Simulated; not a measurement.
# Ti(0001) + 3 layers Ag(111) / 5.0 Å vacuum / Ti(0001) under bias

Wanted: I(V), the biased transmission and the potential profile of Ti(0001) + 3 layers Ag(111) / 5.0 Å vacuum / Ti(0001).

Calculated with an electronic-structure code; plane-wave DFT, PBE, PAW files; density and current solved under bias between two reservoirs (Landauer), atoms on ideal sites; PAW set soft_1.

## (1) Set-up

The cell holds 25 atoms: 22 Ti and 3 Ag. Its edges and angles: a = 2.950 Å, b = 2.950 Å, c = 72.690 Å, α = 90.0°, β = 90.0°, γ = 120.0°. It derives from Ti and Ag. Regions: left lead, 14 atoms (11 Ti and 3 Ag); right lead, 11 atoms (11 Ti). Vacuum lies along c.

## (2) The bias sweep

The density is solved on a 8×8 mesh with one point along the slab's normal, since vacuum closes the cell; the transmission takes a finer 16×16 mesh, because tunnelling weighs small parts of the zone. The current is taken at 300 K, and the energy step of 0.036 eV resolves that Fermi function; the density is filled with the wider smearing of 0.1 eV, which the coarser mesh needs. The outer part of each lead acts as a reservoir. Both signs of the bias are run because the two electrodes differ.

i

Input file input.yaml:

```yaml
crystal:
  lattice:
    - [2.95, 0.0, 0.0]
    - [-1.475, 2.5547749412, 0.0]
    - [0.0, 0.0, 72.689516532]
  atoms:
    - { symbol: Ti, position: [0.3333333333, 0.6666666667, 0.0962999939] }
    - { symbol: Ti, position: [0.6666666667, 0.3333333333, 0.1285329776] }
    - { symbol: Ti, position: [0.3333333333, 0.6666666667, 0.1607659613] }
    - { symbol: Ti, position: [0.6666666667, 0.3333333333, 0.192998945] }
    - { symbol: Ti, position: [0.3333333333, 0.6666666667, 0.2252319286] }
    - { symbol: Ti, position: [0.6666666667, 0.3333333333, 0.2574649123] }
    - { symbol: Ti, position: [0.3333333333, 0.6666666667, 0.289697896] }
    - { symbol: Ti, position: [0.6666666667, 0.3333333333, 0.3219308797] }
    - { symbol: Ti, position: [0.3333333333, 0.6666666667, 0.3541638633] }
    - { symbol: Ti, position: [0.6666666667, 0.3333333333, 0.386396847] }
    - { symbol: Ti, position: [0.3333333333, 0.6666666667, 0.4186298307] }
    - { symbol: Ag, position: [0.6666666667, 0.3333333333, 0.4503139499] }
    - { symbol: Ag, position: [0.0, 0.0, 0.4814492046] }
    - { symbol: Ag, position: [0.3333333333, 0.6666666667, 0.5125844594] }
    - { symbol: Ti, position: [0.6666666667, 0.3333333333, 0.5813701693] }
    - { symbol: Ti, position: [0.3333333333, 0.6666666667, 0.613603153] }
    - { symbol: Ti, position: [0.6666666667, 0.3333333333, 0.6458361367] }
    - { symbol: Ti, position: [0.3333333333, 0.6666666667, 0.6780691203] }
    - { symbol: Ti, position: [0.6666666667, 0.3333333333, 0.710302104] }
    - { symbol: Ti, position: [0.3333333333, 0.6666666667, 0.7425350877] }
    - { symbol: Ti, position: [0.6666666667, 0.3333333333, 0.7747680714] }
    - { symbol: Ti, position: [0.3333333333, 0.6666666667, 0.807001055] }
    - { symbol: Ti, position: [0.6666666667, 0.3333333333, 0.8392340387] }
    - { symbol: Ti, position: [0.3333333333, 0.6666666667, 0.8714670224] }
    - { symbol: Ti, position: [0.6666666667, 0.3333333333, 0.9037000061] }
kpoints:
  mp_grid: { grid: [8, 8, 1] }
hamiltonian:
  xc: pbe
  pseudopotentials: { kind: paw, paw: { folder: soft_1 } }
scf:
  occupations: { method: fermi_dirac, width: 0.1 }
  max_iter: 80
output:
  current_voltage:
    leads: [[4, 6], [18, 20]]
    bias: [0.5, -0.5, 1.0, -1.0]
    kmesh: [16, 16]
    de: 0.036
    electrode_ends: [13, 14]
  write_potential: true
  write_density: true
  volumetric_format: npy
  elf: true
```

Command:

```bash
dft run input.yaml --threads 4 --pin off --max-ram 15360MiB --backend cpu --events-out ev --progress --plain --runs-dir out
```

Numbers of over 12 decimals in the logs are rounded to 6 here.

What it wrote:

```text
Engine: dft, aarch64-unknown-linux-gnu
Pseudopotentials: kind: paw
Pseudopotential: Ti, paw, valence charge 12, recommended cutoff 420 eV (normal), soft_1/Ti.paw
Pseudopotential: Ag, paw, valence charge 19, recommended cutoff 420 eV (normal), soft_1/Ag.paw
Functional definition: PBE
  parameter kappa = 0.804
  parameter beta = 0.066725
  exchange = pbe_x(kappa = kappa, mu = beta*pi^2/3)
  correlation = pbe_c(beta = beta)
Crystal: 25 atoms, lattice volume = 547.831 Å³
Basis set: ecut = 420 eV, 10551 PW (Γ)
Bands: 193, of which v1, the nominal top of the filled ones, is band 161 counted from 1 (160 counted from 0)
Symmetry: 6 space group operations
Space group: P3m1 (ITA 156), of the structure as read, at distance tolerance 8.2e-5 Å
k-points: 10 of 64 (time reversal used)
Non-local potential: Ti, projectors of the file, l = 0: 3, l = 1: 2, l = 2: 3, l = 3: 1
Non-local potential: Ag, projectors of the file, l = 0: 3, l = 1: 2, l = 2: 2, l = 3: 1
PAW form: soft (Blöchl's): semilocal exchange-correlation on the pseudo side does not see the compensation charge
PAW one-centre angular grid: Ti, 590 points (default); XC on 64 Gauss nodes
PAW one-centre angular grid: Ag, 590 points (default); XC on 64 Gauss nodes
Initial wavefunctions: pseudopotential atomic-orbital guess
Functional: x = pbe(κ = 0.804, μ = 0.219515), c = pbe(β = 0.066725)
SCF iter   1: F=—  HF=-77782.900030 eV  |F-HF|=—  |Δ(HF+E_count)|=         —  Δρ=1.64e-1  dr2=8.85e3  ethr=3.10e-3  ⟨swp⟩=10.4  Hψ=8174  notcnv=0
preconditioner: auto → LDOS  [metal: Δε(μ)=0.008 eV  Ē_g=2.541 eV  σ=0.100 eV  W_gap=0.02  n_scr=110 (ndim 8)  ℏωp=17.5 eV  f_vac=0.165  D(μ)=47.39/eV (n_scr^D=516)  β→1.0]
SCF iter   2: F=—  HF=-77772.107874 eV  |F-HF|=—  |Δ(HF+E_count)|=    1.08e1  Δρ=7.11e-2  dr2=1.37e3  ethr=3.10e-3  ⟨swp⟩=7.4  Hψ=7629  notcnv=0
SCF iter   3: F=—  HF=-77763.204378 eV  |F-HF|=—  |Δ(HF+E_count)|=    8.90e0  Δρ=3.12e-2  dr2=6.07e1  ethr=3.10e-3  ⟨swp⟩=9.0  Hψ=7441  notcnv=0  defer=2
SCF iter   4: F=—  HF=-77762.193266 eV  |F-HF|=—  |Δ(HF+E_count)|=    1.01e0  Δρ=1.20e-2  dr2=4.30e1  ethr=3.10e-3  ⟨swp⟩=4.4  Hψ=4407  notcnv=0  defer=1
SCF iter   5: F=—  HF=-77761.688032 eV  |F-HF|=—  |Δ(HF+E_count)|=   5.05e-1  Δρ=7.63e-3  dr2=4.51e0  ethr=3.10e-3  ⟨swp⟩=3.1  Hψ=2963  notcnv=0  defer=3
SCF iter   6: F=—  HF=-77761.626669 eV  |F-HF|=—  |Δ(HF+E_count)|=   6.14e-2  Δρ=3.08e-3  dr2=5.45e-1  ethr=1.40e-3  ⟨swp⟩=2.5  Hψ=2521  notcnv=0  defer=1
SCF iter   7: F=—  HF=-77761.644848 eV  |F-HF|=—  |Δ(HF+E_count)|=   1.82e-2  Δρ=2.80e-3  dr2=1.69e0  ethr=1.70e-4  ⟨swp⟩=6.9  Hψ=4820  notcnv=0  defer=3  recentre
SCF iter   8: F=—  HF=-77761.629683 eV  |F-HF|=—  |Δ(HF+E_count)|=   1.52e-2  Δρ=1.21e-3  dr2=3.10e-1  ethr=1.70e-4  ⟨swp⟩=2.0  Hψ=2235  notcnv=0
SCF iter   9: F=—  HF=-77761.628346 eV  |F-HF|=—  |Δ(HF+E_count)|=   1.34e-3  Δρ=7.90e-4  dr2=1.31e-1  ethr=9.64e-5  ⟨swp⟩=1.4  Hψ=2047  notcnv=0
SCF iter  10: F=—  HF=-77761.627139 eV  |F-HF|=—  |Δ(HF+E_count)|=   1.21e-3  Δρ=2.40e-4  dr2=2.53e-3  ethr=4.07e-5  ⟨swp⟩=3.3  Hψ=2668  notcnv=0
SCF iter  11: F=—  HF=-77761.627032 eV  |F-HF|=—  |Δ(HF+E_count)|=   1.07e-4  Δρ=7.06e-5  dr2=2.86e-4  ethr=7.88e-7  ⟨swp⟩=4.8  Hψ=3531  notcnv=0
SCF iter  12: F=—  HF=-77761.627032 eV  |F-HF|=—  |Δ(HF+E_count)|=   6.24e-7  Δρ=3.59e-5  dr2=2.83e-5  ethr=8.90e-8  ⟨swp⟩=3.8  Hψ=3006  notcnv=0
SCF iter  13: F=—  HF=-77761.627775 eV  |F-HF|=—  |Δ(HF+E_count)|=   7.42e-4  Δρ=2.55e-5  dr2=7.45e-6  ethr=8.82e-9  ⟨swp⟩=4.1  Hψ=4552  notcnv=0
SCF iter  14: F=—  HF=-77761.627774 eV  |F-HF|=—  |Δ(HF+E_count)|=   4.93e-7  Δρ=5.83e-6  dr2=1.10e-6  ethr=2.32e-9  ⟨swp⟩=2.7  Hψ=3358  notcnv=0
SCF iter  15: F=—  HF=-77761.627774 eV  |F-HF|=—  |Δ(HF+E_count)|=   3.48e-8  Δρ=3.16e-6  dr2=3.99e-7  ethr=3.41e-10  ⟨swp⟩=4.4  Hψ=3439  notcnv=0
SCF iter  16: F=-77761.627775 eV  HF=-77761.627775 eV  |F-HF|=1.42e-8  |Δ(HF+E_count)|=   1.89e-7  Δρ=1.28e-6  dr2=2.08e-8  ethr=3.12e-11  ⟨swp⟩=26.6  Hψ=8213  notcnv=0
SCF 1 converged in 16 iterations: F = -77761.627775 eV  dr2 = 2.08e-8
  greatest PAW one-centre occupation: 1.002 electrons in one spin orbital (limit 2), on the Ag atom at site 11 (counted from 0), in its partial waves of l = 0
bias +0 V, iteration  1: dr2 4.41e-2 eV, mean Fermi level 10.0425 eV
bias +0 V, iteration  2: dr2 2.02e-3 eV, mean Fermi level 10.0447 eV
bias +0 V, iteration  3: dr2 5.94e-4 eV, mean Fermi level 10.0441 eV
bias +0 V, iteration  4: dr2 4.09e-5 eV, mean Fermi level 10.0444 eV
bias +0 V, iteration  5: dr2 1.76e-6 eV, mean Fermi level 10.0446 eV
bias +0 V, iteration  6: dr2 2.63e-7 eV, mean Fermi level 10.0446 eV
bias +0 V, iteration  7: dr2 3.44e-8 eV, mean Fermi level 10.0447 eV
bias +0.5 V, iteration  1: dr2 1.40e3 eV, mean Fermi level 10.0106 eV
bias +0.5 V, iteration  2: dr2 9.44e1 eV, mean Fermi level 10.0405 eV
bias +0.5 V, iteration  3: dr2 6.90e0 eV, mean Fermi level 10.0247 eV
bias +0.5 V, iteration  4: dr2 1.21e-1 eV, mean Fermi level 10.0273 eV
bias +0.5 V, iteration  5: dr2 6.20e-3 eV, mean Fermi level 10.0278 eV
bias +0.5 V, iteration  6: dr2 8.18e-4 eV, mean Fermi level 10.0278 eV
bias +0.5 V, iteration  7: dr2 3.42e-4 eV, mean Fermi level 10.0275 eV
bias +0.5 V, iteration  8: dr2 1.59e-5 eV, mean Fermi level 10.0275 eV
bias +0.5 V, iteration  9: dr2 1.93e-6 eV, mean Fermi level 10.0275 eV
bias +0.5 V, iteration 10: dr2 3.83e-7 eV, mean Fermi level 10.0274 eV
bias +0.5 V, iteration 11: dr2 5.93e-8 eV, mean Fermi level 10.0274 eV
bias -0.5 V, iteration  1: dr2 2.42e0 eV, mean Fermi level 10.0613 eV
bias -0.5 V, iteration  2: dr2 1.18e0 eV, mean Fermi level 10.0633 eV
bias -0.5 V, iteration  3: dr2 3.89e-1 eV, mean Fermi level 10.0609 eV
bias -0.5 V, iteration  4: dr2 1.09e0 eV, mean Fermi level 10.0604 eV
bias -0.5 V, iteration  5: dr2 5.04e-1 eV, mean Fermi level 10.0603 eV
bias -0.5 V, iteration  6: dr2 2.64e-3 eV, mean Fermi level 10.0580 eV
[...]
bias -1 V, iteration  5: dr2 2.50e-3 eV, mean Fermi level 10.0878 eV
bias -1 V, iteration  6: dr2 3.38e-4 eV, mean Fermi level 10.0880 eV
bias -1 V, iteration  7: dr2 4.54e-5 eV, mean Fermi level 10.0882 eV
bias -1 V, iteration  8: dr2 1.45e-5 eV, mean Fermi level 10.0882 eV
bias -1 V, iteration  9: dr2 4.55e-6 eV, mean Fermi level 10.0882 eV
bias -1 V, iteration 10: dr2 6.99e-7 eV, mean Fermi level 10.0882 eV
bias -1 V, iteration 11: dr2 3.34e-7 eV, mean Fermi level 10.0882 eV
bias -1 V, iteration 12: dr2 2.16e-8 eV, mean Fermi level 10.0882 eV
transmission: 120 of 1200 steps passed
transmission: 240 of 1200 steps passed
[...]
transmission: 1200 of 1200 steps passed
WARN: The output density's exchange-correlation potential varies sharply where the density is thin. Do not read a vacuum level from v_tot or v_xc, or from such a field of the output density. On a cell that repeats whose density bears no net charge and no dipole along the vacuum's axis use v_es (v_loc + v_h of the components); under efield.dipole_correction with no amplitude use v_es + v_field, which holds any externa [...]
SCF converged after 16 iterations
Free energy (F): -77761.627775 eV
Harris-Foulkes:  -77761.627775 eV  (|F-HF|=1.42e-8)
Internal energy: -77760.557757 eV  (E = F + TS)
E sigma→0 (E₀):  -77761.092766 eV
Entropy (-TS):   -1.070017 eV (-42.801 meV/atom)
Fermi energy:    10.044383 eV
--- Per-component energies (eV) ---
  E_band       = -5459.434200
  E_kinetic    = 7573.232155
  E_local      = -494052.805860  (includes V_loc(G=0)·N_el)
  E_nonlocal   = 1424.621588
  E_hartree    = 244355.743161
  E_xc         = -3024.918008
  E_vxc        = -3793.345315  (∫ρ·V_xc dr)
  E_paw        = -34791.733653  (= ΣΔE_a)
  E_vpaw       = -5322.611367  (= ΣTr[D̂ρ^β])
  E_aug_tail   = -0.000640  (compensation charges beyond the density's cutoff)
  E_ewald      = 200755.303499
  E_smearing   = -1.070017  (= −TS)
  E_closure    = -0.000000  (closes the sum)
  Σ components = -77761.627775   (vs F -77761.627775, Δ=0.00e0)
--- Band table (eV; the first three rows and the last of 10) ---
  k-point 0: bands = [... 157 lower, 10.6820, 10.6938, 10.6938, 10.6947, 10.6947, 10.6953, 10.6990, 10.6990, ... 28 higher]
  k-point 1: bands = [... 157 lower, 10.3307, 10.3308, 10.3836, 10.3937, 10.4225, 10.4358, 10.4523, 10.4613, ... 28 higher]
  k-point 2: bands = [... 157 lower, 9.7862, 9.7891, 9.9258, 10.0056, 10.0057, 10.0285, 10.3177, 10.3342, ... 28 higher]
  k-point 9: bands = [... 157 lower, 9.7425, 9.7487, 9.8053, 9.8139, 9.9434, 9.9461, 9.9851, 10.0075, ... 28 higher]
--- Current–voltage curve ---
  leads      : [4, 6] from 7.00 to 30.43 and [18, 20] from 42.26 to 65.69 Å, reservoirs outside 21.91 and 50.78
  electrodes : end at 37.26 and 42.26 Å
  density    : 469 bands, filled at a thermal energy of 1.000e-1 eV; current at 300 K
  bias (V)   current (A)   every other point   every other energy   edges, levels   drop (V)   electrons moved   misfit (meV)   iterations
        +0      0.0000e0            0.0000e0             0.0000e0        0.0000e0     +0.000            0.00e0           44.2   7
      +0.5     5.5288e-7           5.2381e-7            5.5666e-7       6.7050e-9     +0.471           9.18e-3           50.5   11
      -0.5    -6.4363e-7          -8.6256e-7           -6.3950e-7       1.7140e-8     -0.450          -1.50e-3           56.5   14
        +1     2.7123e-6           2.3219e-6            2.7123e-6       6.4432e-8     +0.952           1.76e-2           55.5   13
        -1    -3.7650e-6          -3.5351e-6           -3.7484e-6       6.5648e-8     -0.920          -7.60e-3           47.1   12
  At 0 V the conductance is 2.9572e-6 S, 3.9239e13 S/m².
```

Wall time 29 min (4 threads of Arm Neoverse V1, shared host); peak memory 6.3 GiB.

Reading the cycles: dr2 is the Hartree energy of the density residual (eV), the measure of convergence; HF is the Harris–Foulkes estimate of the energy, which meets the free energy F at convergence.

Numbers from this step:

```yaml
free_energy: -77761.6278 eV
energy_at_zero_smearing: -77761.0928 eV
fermi_energy: 10.04 eV
conductance_at_0_v: 3.92e13 S/m²
conductance_at_0_v_per_cell: 0.03817 G₀
current_at_0p5_v: 5.53e-7 A
voltage_drop_at_0p5_v: 0.4706 V
current_at_minus_0p5_v: -6.44e-7 A
voltage_drop_at_minus_0p5_v: -0.4504 V
current_at_1_v: 2.71e-6 A
voltage_drop_at_1_v: 0.9518 V
current_at_minus_1_v: -3.76e-6 A
voltage_drop_at_minus_1_v: -0.9199 V
cell_area: 7.537 Å²
i_v_at_the_lowest_positive_bias_per_cell: 0.01427 G₀
```

Cell area 7.537 Å². The current through one cell, I by bias:

| bias (V) | current through one cell, I (μA) |
| --- | --- |
| -1.000 | -3.76 |
| -0.500 | -0.644 |
| 0.000 | 0 |
| 0.500 | 0.553 |
| 1.000 | 2.71 |

Curves for up to five of the biases; the window between the two Fermi levels is ±V/2. Table of transmission per spin, zone mean by energy, zero at the mean Fermi level; read off at these points:

| energy (eV) | 0 V | 0.5 V | -0.5 V | 1 V | -1 V |
| --- | --- | --- | --- | --- | --- |
| -0.792 | - | - | - | 0 | 0 |
| -0.720 | - | - | - | 1.1e-7 | 8.4e-8 |
| -0.648 | - | - | - | 2.0e-7 | 3.7e-7 |
| -0.540 | - | 0.0595 | 0.00972 | 8.5e-6 | 0.00102 |
| -0.468 | - | 0.0848 | 0.0111 | 3.5e-5 | 0.00138 |
| -0.396 | - | 0.0628 | 0.00859 | 1.3e-4 | 4.7e-4 |
| -0.324 | - | 0.0333 | 0.0119 | 6.3e-4 | 0.0187 |
| -0.252 | 0.0457 | 0.0352 | 0.0245 | 0.0240 | 0.0581 |
| -0.144 | 0.0622 | 0.0225 | 0.0151 | 0.109 | 0.0694 |
| -0.072 | 0.0454 | 0.00457 | 0.0223 | 0.114 | 0.0910 |
| 0.000 | 0.0380 | 0.00269 | 0.00908 | 0.0654 | 0.0852 |
| 0.072 | 0.0228 | 0.0153 | 0.0243 | 0.0325 | 0.0875 |
| 0.108 | 0.0262 | 0.0170 | 0.0136 | 0.0316 | 0.0841 |
| 0.144 | 0.0228 | 0.0134 | 0.0203 | 0.0248 | 0.0635 |
| 0.180 | 0.0457 | 0.0112 | 0.0173 | 0.0180 | 0.0769 |
| 0.252 | 0.0366 | 0.0116 | 0.0222 | 0.0195 | 0.0449 |
| 0.324 | - | 0.00752 | 0.0135 | 0.0193 | 0.0400 |
| 0.396 | - | 0.00829 | 0.00864 | 0.00952 | 0.0311 |
| 0.468 | - | 0.00922 | 0.0183 | 0.00987 | 0.0254 |
| 0.540 | - | 0.0276 | 0.0379 | 0.0117 | 0.0159 |
| 0.648 | - | - | - | 0.00564 | 0.0177 |
| 0.720 | - | - | - | 0.00627 | 0.0411 |
| 0.792 | - | - | - | 0.0101 | 0.0680 |

The open channels of the leads at 0 V, zone mean by energy, zero at the Fermi level:

| energy (eV) | channels left | channels right |
| --- | --- | --- |
| -0.288 | 0.492 | 0.492 |
| -0.252 | 0.492 | 0.445 |
| -0.216 | 0.539 | 0.516 |
| -0.180 | 0.492 | 0.492 |
| -0.144 | 0.586 | 0.633 |
| -0.108 | 0.586 | 0.586 |
| -0.072 | 0.539 | 0.539 |
| -0.036 | 0.656 | 0.656 |
| 0.000 | 0.664 | 0.664 |
| 0.036 | 0.664 | 0.688 |
| 0.072 | 0.734 | 0.734 |
| 0.108 | 0.777 | 0.777 |
| 0.144 | 0.781 | 0.781 |
| 0.180 | 0.875 | 0.875 |
| 0.216 | 0.805 | 0.805 |
| 0.252 | 0.922 | 1.06 |
| 0.288 | 1.23 | 1.18 |

Hartree potential energy less that at 0 V, planar mean against z:

| z (Å) | 0.5 V (eV) | -0.5 V (eV) | 1 V (eV) | -1 V (eV) |
| --- | --- | --- | --- | --- |
| 0 | -0.0173 | 0.0131 | -0.0300 | 0.0464 |
| 5 | 0.231 | -0.237 | 0.464 | -0.451 |
| 10 | 0.232 | -0.237 | 0.467 | -0.456 |
| 15 | 0.231 | -0.234 | 0.464 | -0.452 |
| 20 | 0.224 | -0.223 | 0.451 | -0.432 |
| 25 | 0.216 | -0.204 | 0.444 | -0.406 |
| 30 | 0.208 | -0.141 | 0.408 | -0.371 |
| 35 | 0.216 | -0.162 | 0.412 | -0.404 |
| 40 | -0.190 | 0.0702 | -0.351 | -0.0326 |
| 45 | -0.241 | 0.199 | -0.489 | 0.454 |
| 50 | -0.251 | 0.233 | -0.505 | 0.499 |
| 55 | -0.261 | 0.250 | -0.523 | 0.525 |
| 60 | -0.266 | 0.262 | -0.532 | 0.542 |
| 65 | -0.268 | 0.263 | -0.535 | 0.545 |
| 70 | -0.161 | 0.157 | -0.316 | 0.333 |

Electrostatic potential energy in the ca plane at fractional y = 0.333, with atoms of Ti and Ag within 0.2 Å of it. With pseudopotentials it is smooth inside the atoms' cores, unlike the true potential.

Ten even steps from '0' (-29 eV) to '9' (14 eV), each cell a mean:
```
25888888887312588888888632368988899988899999
01689999984000278999998334337999999999999999
00589999983000168999997347427999999999999999
02689999985000278998998423238999999999999999
36888778887433688877888743478987889988889999
78987656898877898755689987899875588875579999
89987546899888998744689999999864478864468999
78888657898877898765789887789875689876679999
```
Columns run along c (16.0 Å, from fractional 0.32 to 0.54 of the cell; values clipped at the 3rd and 97th percentile), rows up along a (3.0 Å). Atoms in or near the plane, at fractional coordinates: Ti at (0.39, 0.67), Ag at (0.45, 0.67).

Valence density in the ca plane at fractional y = 0.333, with atoms of Ti and Ag within 0.2 Å of it. It is the smooth field of the valence electrons, not physical close to the nuclei.

Ten steps, logarithmic in the rise over the least value, from '0' (0 e/Å³) to '9' (20 e/Å³), each cell a mean:
```
42111111111354211111111356531112111111110000
75211111113687521111112589852111100011100000
86211111113788521111112689962111100001100000
74211111113677421111112578752111110011110000
42111111111344211111111245421112211112210000
11111222111111111122111122211123321123321000
11111232111111111123211111111134321124421000
11111221111111111122111122211123321123321000
```
Columns run along c (16.0 Å, from fractional 0.32 to 0.54 of the cell), rows up along a (3.0 Å). Atoms in or near the plane, at fractional coordinates: Ti at (0.39, 0.67), Ag at (0.45, 0.67).

ELF in the ca plane at fractional y = 0.333, with atoms of Ti and Ag within 0.2 Å of it. It is the smooth field of the valence electrons, not physical close to the nuclei.

Ten even steps from '0' (0.05) to '9' (0.80), each cell a mean:
```
52133212321465213321122345421111111111111100
86246667623888614765542467642111111111111100
87248888724978724887642479742121111111111100
85146556522788514654442467641111111111111100
41132112321354113211122234421112211112211100
12320121133111242012012222111123321123321100
24520231145323452023102211111133321123321100
11321111132111232111012222211123211123321100
```
Columns run along c (16.0 Å, from fractional 0.32 to 0.54 of the cell), rows up along a (3.0 Å). Atoms in or near the plane, at fractional coordinates: Ti at (0.39, 0.67), Ag at (0.45, 0.67).

The biased cycles converged, and the potential of a lead differs from one period to the next by at most 56 meV, more than the few hundredths of an eV wanted.

By hand: at 1 V the transmission averages 0.0366 per spin between −V/2 and V/2, so I ≈ G0 T V = 7.748×10⁻⁵ S × 0.0366 × 1 V = 2.8e-6 A, against 2.7e-6 A from the program's sum.

## (3) Slope of the curve

e

This step: plane-wave DFT, PBE, PAW files; density and current solved under bias between two reservoirs (Landauer), differences of the sweep; PAW set soft_1.

The dI/dV by differences by bias:

| bias (V) | dI/dV by differences (G0 a cell) |
| --- | --- |
| -0.750 | 0.0806 |
| -0.250 | 0.0166 |
| 0.250 | 0.0143 |
| 0.750 | 0.0557 |

Rectification, by row:

| \|V\| (V) | I(+V) / \|I(-V)\| |
| --- | --- |
| 0.5 | 0.859 |
| 1 | 0.7204 |

## (4) What came out

```json
{"conductance at 0 V": "3.9e13 S/m²", "current density at -1 V": "-5.00e13 A/m²", "current density at -0.5 V": "-8.54e12 A/m²", "current density at 0.5 V": "7.34e12 A/m²", "current density at 1 V": "3.60e13 A/m²", "voltage drop at 1 V": "0.952 V"}
```

**Reading.** The junction passes 3.6e13 A/m² at 1 V and has a conductance of 3.9e13 S/m² at 0 V. With 0.038 G0 per surface cell the junction is in the tunnelling regime. 95.2 % of the bias falls between the cuts in the two leads at 1 V, the rest at the reservoirs. From 0.5 to 1 V in size, I/V changes by a factor of 2.5 on the positive branch (superlinear) and 2.9 on the negative one (superlinear). The conductance at 0 V is 2.7 times I/V at 0.5 V: the 0 V transmission averaged over ±0.25 eV is 0.040; the step from there to 0.014 is the change of the transmission under bias. The leads' potential fails to repeat by up to 56 meV, more than the few hundredths of an eV wanted. On every other k-point the current differs by up to 34 % (at -0.5 V), so the mesh isn't converged. Ag(111) is stretched by 2.1 % in plane to fit Ti(0001), at its own atomic volume.

[Logs are printed without paths, hosts, clocks, repeated set-up lines and the standing remarks that a program may print on its own settings, such as how far it seeks lower states.]

[Hosts, paths, dates, database ids (printed as entryN), source tags and the programs' standing remarks are cut or masked in the printed files.]
